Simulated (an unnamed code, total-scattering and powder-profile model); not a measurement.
**A powder scan of CdH2S2**

Simulated profile: kinematic lines, pseudo-Voigt shape with a Gaussian part from the instrument and a Lorentzian part 0.9λ/(D cos θ) + 4ε tan θ from the sample; no absorption or asymmetry.

Set-up: Cu Kα1+Kα2 X-rays, λ = 1.5406 Å (Kα1); 10° to 75° in steps of 0.02°; instrument width H² = U tan²θ + V tan θ + W with U = 0.0123, V = -0.00573, W = 0.0106 deg²; strongest peak 30000 counts, Poisson noise, background 1 % of it at low angle. The phase is pure CdH2S2. The structure is made up (other elements in a known structure type) and was relaxed with DFT (PBEsol) in that symmetry; it need not be stable. Peaks picked from the smoothed scan:

```
2θ (°)  height  FWHM (°)
15.676   100.0     0.120
24.916    33.4     0.141
29.568    97.6     0.155
31.644     2.7     0.160
40.679    44.0     0.191
43.863    25.7     0.201
46.853    18.8     0.215
48.263     1.3     0.214
51.096     2.9     0.242
53.778    10.8     0.232
55.065    14.4     0.245
61.350     8.5     0.271
66.067     1.3     0.284
67.245     1.9     0.294
69.567     1.8     0.169
71.805     7.9     0.323
72.913     4.0     0.185
```

Picked widths are read at half the prominence, so those of peaks with close neighbours or at the end of the range are artefacts. Each line has a Kα2 partner, which isn't picked apart here.

Q: What cell do the peaks give, and how far can it be trusted?

On hexagonal axes (1/d² = 4(h² + hk + k²)/(3a²) + l²/c²) the peaks free of neighbours at other d are 15.676° = 001, 24.916° = 100, 29.568° = 011, 31.644° = 002, 40.679° = 012, 43.863° = 110, 46.853° = 111, 51.096° = 200, 53.778° = 201, 61.350° = 202, 66.067° = 004, 67.245° = 113, 69.567° = 210, 72.913° = 023. Least squares on the picked positions gives a = 4.1250 Å, c = 5.6521 Å, r.m.s. 0.0062° in 2θ. The other picked peaks are weak, overlap or lie at the end of the range, and are left out of the fit. Where Kα1 and Kα2 aren't resolved the maximum lies above the Kα1 position, which biases the cell low.

The simulation used a = 4.1254 Å, c = 5.6527 Å in P-3m1, with microstrain 0.0005; 19 lines above 0.2 % of the strongest lie in the range and 17 maxima were picked. The fitted edges miss the true ones by up to 0.0006 Å.

In the true structure no condition holds for general hkl: the lattice is primitive. The space group sets no further condition on zones or rows. Absences alone leave P3, P-3, P312, P321, P3m1, P31m, P-31m, P-3m1, P6, P-6, P6/m, P622, P6mm, P-6m2, P-62m and P6/mmm; intensities must choose among them.

Run time: 14 s on 4 threads of Arm Neoverse N1, shared host (unnamed code, cell relaxation, PBEsol, CdH2S2, 5 atoms, k-mesh 8×8×5, cutoff 420 eV).

[Logs are printed without paths, hosts, clocks, repeated set-up lines and the standing remarks that a program may print on its own settings, such as how far it seeks lower states.]

[A formula made up here can match a known compound.]
